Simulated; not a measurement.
## Simulated STM of Rh(310): cost of one run

Plane-wave DFT, PBE-D3(BJ), built-in PAW; Tersoff-Hamann images. The cell holds 15 atoms.

input.yaml

```yaml
crystal:
  lattice:
    - [3.8, 0.0, 0.0]
    - [0.0, 6.00832755, 0.0]
    - [0.0, 0.0, 25.411658576]
  atoms:
    - { symbol: Rh, position: [0.5, 0.9, 0.3344921377] }
    - { symbol: Rh, position: [0.0, 0.2, 0.358136118] }
    - { symbol: Rh, position: [0.5, 0.5, 0.3817800984] }
[... 6 atom lines left out ...]
    - { symbol: Rh, position: [0.0, 0.592582387, 0.5464153634] }
    - { symbol: Rh, position: [0.5, 0.8938054369, 0.5695151418] }
    - { symbol: Rh, position: [0.0, 0.1993717392, 0.5947151685] }
    - { symbol: Rh, position: [0.5, 0.4987952358, 0.61748457] }
    - { symbol: Rh, position: [0.0, 0.7989507051, 0.6381047174] }
    - { symbol: Rh, position: [0.5, 0.0955438211, 0.659763162] }
kpoints:
  mp_grid: { grid: [16, 10, 1] }
hamiltonian:
  xc: pbe
  dispersion: d3bj
scf:
  occupations: { method: fermi_dirac, width: 0.05 }
  convergence: { dr2_threshold: 1.0e-09 }
  n_extra_bands: 30
efield:
  axis: 3
  dipole_correction: true
  ramp_position: 0.97
  ramp_width: 0.06
output:
  band_densities: [{ e_range: [-0.4, 0] }, { e_range: [0, 0.4] }]
  write_potential: true
  write_density: true
  volumetric_format: npy
basis:
  xc_grid: 1
```

Command:

```sh
$ dft run input.yaml --threads 4 --pin off --max-ram 6144MiB --backend cpu --events-out ev --progress --plain --runs-dir out
```

The cutoff in use is 420 eV. For reference, a run of the same kind (15 atoms, 6 k-points, 158 bands and 11,333 plane waves; 11 SCF cycles) took 19 s and 2.1 GiB on the same hardware.

**Question.** How long does this run take on 4 threads of AMD EPYC 7B13 (Zen 3), shared host, and how much memory does it need?

A cutoff of 420 eV is a sphere of radius 10.5 Å⁻¹, so a cell of 580 Å³ holds about V·G³/6π² = 11,339 plane waves. At two electrons a band, the 255 electrons need 128 bands, and 30 more are carried. Symmetry cuts the 16×10×1 mesh from 160 to 54 points. The run has 54 k-points, 158 bands and 11,333 plane waves. Taking the work of a cycle as k-points × spins × bands × plane waves, that is 9 times the reference, or 2.9 min at the reference's 11 cycles. The run needed as many. One copy of the wavefunctions takes 1.4 GiB at 16 bytes a coefficient, against 0.16 GiB in the reference; grids, projectors and work arrays come on top. Measured: about 3.3 min, with a peak of 5.6 GiB. The estimate holds within 25 %.

[Logs are printed without paths, hosts, clocks, repeated set-up lines and the standing remarks that a program may print on its own settings, such as how far it seeks lower states.]

[Hosts, paths, dates, database ids (printed as entryN), source tags and the programs' standing remarks are cut or masked in the printed files.]
